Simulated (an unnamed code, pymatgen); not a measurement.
**Simulating diffraction from Mn₄P**

Aim: the powder lines of Mn4P, from the structure by a short script. The structure is made up (other elements in a known structure type) and was relaxed with DFT (PBE) in that symmetry; it need not be stable.

Library: pymatgen 2026.9.24; kinematic powder X-ray diffraction, neutral independent atoms without anomalous dispersion, Lorentz-polarisation factor of an unpolarised beam without monochromator. For the neutron runs: kinematic powder neutron diffraction, constant wavelength, bound coherent scattering lengths of natural elements, Lorentz factor 1/(sin² θ cos θ), nuclear scattering alone.

## Run 1: X-rays of λ = 0.7749 Å

Contents of run.py:

```python
from pymatgen.analysis.diffraction.xrd import XRDCalculator
from pymatgen.core import Lattice, Structure

s = Structure.from_spacegroup(
    "R-3m", Lattice.hexagonal(2.55715, 28.71505),
    ["Mn", "Mn", "P"],
    [[2/3, 1/3, 0.73045],
     [0, 0, 0.79824],
     [0, 0, 0]], tol=1e-3)
print(s.composition.formula, "|", len(s), "sites | density %.3f g/cm^3" % s.density)
calc = XRDCalculator(wavelength=0.7749, debye_waller_factors={"Mn": 0.95, "P": 0.89})
pat = calc.get_pattern(s, two_theta_range=(1, 35))
print("2theta      d       I   hkl x multiplicity")
for tt, d, i, hkls in zip(pat.x, pat.d_hkls, pat.y, pat.hkls):
    if i >= 0.1:
        print("%7.3f %7.4f %7.2f  " % (tt, d, i) + " ".join("(" + " ".join(map(str, h["hkl"])) + ")x%d" % h["multiplicity"] for h in hkls))
```

```console
$ python run.py
```

```text
Mn12 P3 | 15 sites | density 7.681 g/cm^3
2theta      d       I   hkl x multiplicity
  4.640  9.5717    5.31  (0 0 0 3)x2
  9.287  4.7858    2.73  (0 0 0 6)x2
 13.950  3.1906    1.05  (0 0 0 9)x2
 18.636  2.3929    2.69  (0 0 0 12)x2
 20.213  2.2080    1.27  (1 0 -1 1)x12
 20.393  2.1887    1.80  (1 0 -1 2)x12
 21.100  2.1162    1.10  (1 0 -1 4)x12
 21.615  2.0663  100.00  (1 0 -1 5)x12
 22.936  1.9487    2.51  (1 0 -1 7)x12
 23.354  1.9143   24.89  (0 0 0 15)x2
 25.529  1.7536   56.63  (1 0 -1 10)x12
 26.527  1.6887    0.44  (1 0 -1 11)x12
 28.112  1.5953    0.10  (0 0 0 18)x2
 29.841  1.5048    0.26  (1 0 -1 14)x12
 32.267  1.3943    0.17  (1 0 -1 16)x12
 33.535  1.3430    1.52  (1 0 -1 17)x12
```

Run time: 1.5 s on 4 threads of Arm Neoverse V1, with other jobs on the host, peak memory 0.16 GiB.

16 lines are printed; the strongest is 015 at 21.61° (d = 2.066 Å).

## Run 2: neutrons of λ = 1.225 Å

File POSCAR:

```
sample
1.0
    2.5571538500     0.0000000000     0.0000000000
   -1.2785769300     2.2145602000     0.0000000000
    0.0000000000     0.0000000000    28.7150523200
Mn P
12 3
Direct
0.66666667 0.33333333 0.73045000
0.00000000 0.00000000 0.79824000
0.33333333 0.66666667 0.86843000
0.66666667 0.33333333 0.93621000
0.33333333 0.66666667 0.06379000
0.66666667 0.33333333 0.13157000
0.00000000 0.00000000 0.20176000
0.33333333 0.66666667 0.26955000
0.00000000 0.00000000 0.39712000
0.33333333 0.66666667 0.46490000
0.66666667 0.33333333 0.53510000
0.00000000 0.00000000 0.60288000
0.00000000 0.00000000 0.00000000
0.66666667 0.33333333 0.33333333
0.33333333 0.66666667 0.66666667
```

Contents of run.py:

```python
from pymatgen.analysis.diffraction.neutron import NDCalculator
from pymatgen.core import Structure

s = Structure.from_file("POSCAR")
print(s.composition.formula, "|", len(s), "sites | density %.3f g/cm^3" % s.density)
calc = NDCalculator(wavelength=1.225)
pat = calc.get_pattern(s, two_theta_range=(10, 55))
print("2theta      d       I   hkl x multiplicity")
for tt, d, i, hkls in zip(pat.x, pat.d_hkls, pat.y, pat.hkls):
    if i >= 0.5:
        print("%7.3f %7.4f %7.2f  " % (tt, d, i) + " ".join("(" + " ".join(map(str, h["hkl"])) + ")x%d" % h["multiplicity"] for h in hkls))
```

```console
$ python run.py
```

```text
Mn12 P3 | 15 sites | density 7.681 g/cm^3
2theta      d       I   hkl x multiplicity
 14.706  4.7858  100.00  (0 0 0 6)x2
 22.136  3.1906   44.62  (0 0 0 9)x2
 29.661  2.3929   39.63  (0 0 0 12)x2
 32.210  2.2080   66.41  (1 0 -1 1)x12
 32.502  2.1887   70.64  (1 0 -1 2)x12
 33.649  2.1162   61.10  (1 0 -1 4)x12
 34.487  2.0663   70.84  (1 0 -1 5)x12
 36.638  1.9487   68.00  (1 0 -1 7)x12
 37.320  1.9143   19.06  (0 0 0 15)x2
 37.929  1.8847   34.75  (1 0 -1 8)x12
 40.886  1.7536   50.68  (1 0 -1 10)x12
 42.532  1.6887   39.10  (1 0 -1 11)x12
 45.157  1.5953    5.02  (0 0 0 18)x2
 46.114  1.5639   19.18  (1 0 -1 13)x12
 48.037  1.5048   31.28  (1 0 -1 14)x12
 52.116  1.3943   26.97  (1 0 -1 16)x12
 53.223  1.3674    8.40  (0 0 0 21)x2
 54.266  1.3430   47.31  (1 0 -1 17)x12
```

Time and hardware: 1.8 s on 4 threads of Arm Neoverse V1, on a shared host, peak memory 0.16 GiB.

18 lines are printed; the strongest is 006 at 14.71° (d = 4.786 Å).

## Run 3: Cr Kα (mean) X-rays, λ = 2.291 Å

Contents of sample.cif:

```cif
data_sample
_cell_length_a 2.55715
_cell_length_b 2.55715
_cell_length_c 28.71505
_cell_angle_alpha 90.0000
_cell_angle_beta 90.0000
_cell_angle_gamma 120.0000
_space_group_name_H-M_alt 'R-3m'
_space_group_IT_number 166
loop_
_space_group_symop_operation_xyz
  'x,y,z'
  '-x,-y,-z'
  '-y,x-y,z'
  'y,-x+y,-z'
  '-x+y,-x,z'
  'x-y,x,-z'
  'y,x,-z'
  '-y,-x,z'
  'x-y,-y,-z'
  '-x+y,y,z'
  '-x,-x+y,-z'
  'x,x-y,z'
  'x+333333/1000000,y+666667/1000000,z+666667/1000000'
  '-x+333333/1000000,-y+666667/1000000,-z+666667/1000000'
  '-y+333333/1000000,x-y+666667/1000000,z+666667/1000000'
  'y+333333/1000000,-x+y+666667/1000000,-z+666667/1000000'
  '-x+y+333333/1000000,-x+666667/1000000,z+666667/1000000'
  'x-y+333333/1000000,x+666667/1000000,-z+666667/1000000'
  'y+333333/1000000,x+666667/1000000,-z+666667/1000000'
  '-y+333333/1000000,-x+666667/1000000,z+666667/1000000'
  'x-y+333333/1000000,-y+666667/1000000,-z+666667/1000000'
  '-x+y+333333/1000000,y+666667/1000000,z+666667/1000000'
  '-x+333333/1000000,-x+y+666667/1000000,-z+666667/1000000'
  'x+333333/1000000,x-y+666667/1000000,z+666667/1000000'
  'x+666667/1000000,y+333333/1000000,z+333333/1000000'
  '-x+666667/1000000,-y+333333/1000000,-z+333333/1000000'
  '-y+666667/1000000,x-y+333333/1000000,z+333333/1000000'
  'y+666667/1000000,-x+y+333333/1000000,-z+333333/1000000'
  '-x+y+666667/1000000,-x+333333/1000000,z+333333/1000000'
  'x-y+666667/1000000,x+333333/1000000,-z+333333/1000000'
  'y+666667/1000000,x+333333/1000000,-z+333333/1000000'
  '-y+666667/1000000,-x+333333/1000000,z+333333/1000000'
  'x-y+666667/1000000,-y+333333/1000000,-z+333333/1000000'
  '-x+y+666667/1000000,y+333333/1000000,z+333333/1000000'
  '-x+666667/1000000,-x+y+333333/1000000,-z+333333/1000000'
  'x+666667/1000000,x-y+333333/1000000,z+333333/1000000'
loop_
_atom_site_label
_atom_site_type_symbol
_atom_site_fract_x
_atom_site_fract_y
_atom_site_fract_z
_atom_site_occupancy
  Mn1 Mn 0.666667 0.333333 0.73045 1
  Mn2 Mn 0.000000 0.000000 0.79824 1
  P1 P 0.000000 0.000000 0.000000 1
```

run.py:

```python
from pymatgen.analysis.diffraction.xrd import XRDCalculator
from pymatgen.io.cif import CifParser

s = CifParser("sample.cif", occupancy_tolerance=1.01).parse_structures(primitive=False)[0]
print(s.composition.formula, "|", len(s), "sites | density %.3f g/cm^3" % s.density)
calc = XRDCalculator(wavelength="CrKa", debye_waller_factors={"Mn": 1.28, "P": 1.08})
pat = calc.get_pattern(s, two_theta_range=(10, 120))
print("2theta      d       I   hkl x multiplicity")
for tt, d, i, hkls in zip(pat.x, pat.d_hkls, pat.y, pat.hkls):
    if i >= 0.5:
        print("%7.3f %7.4f %7.2f  " % (tt, d, i) + " ".join("(" + " ".join(map(str, h["hkl"])) + ")x%d" % h["multiplicity"] for h in hkls))
```

```console
$ python run.py
```

```text
Mn12 P3 | 15 sites | density 7.681 g/cm^3
2theta      d       I   hkl x multiplicity
 13.747  9.5717    7.41  (0 0 0 3)x2
 27.697  4.7858    3.57  (0 0 0 6)x2
 42.081  3.1906    1.24  (0 0 0 9)x2
 57.202  2.3929    2.84  (0 0 0 12)x2
 62.503  2.2080    1.28  (1 0 -1 1)x12
 63.118  2.1887    1.81  (1 0 -1 2)x12
 65.546  2.1162    1.09  (1 0 -1 4)x12
 67.337  2.0663  100.00  (1 0 -1 5)x12
 72.005  1.9487    2.43  (1 0 -1 7)x12
 73.508  1.9143   24.39  (0 0 0 15)x2
 81.569  1.7536   55.69  (1 0 -1 10)x12
117.060  1.3430    2.54  (1 0 -1 17)x12
```

Run time: 1.5 s on 4 threads of Arm Neoverse V1 (shared host), peak memory 0.23 GiB.

12 lines are printed; the strongest is 015 at 67.34° (d = 2.066 Å).

**Reading.** The cell of run 1 is trigonal, R-3m. All indices obey -h+k+l=3n, so the lattice is rhombohedrally centred (R). The space group sets no further condition on zones or rows. Absences alone leave R3, R-3, R32, R3m and R-3m; intensities must choose among them. pymatgen writes hexagonal indices with four numbers and prints one member of each family of equal d, which need not be the member that the centring allows; its multiplicities count absent members too.

[Logs are printed without paths, hosts, clocks, repeated set-up lines and the standing remarks that a program may print on its own settings, such as how far it seeks lower states.]

[A formula made up here can match a known compound.]
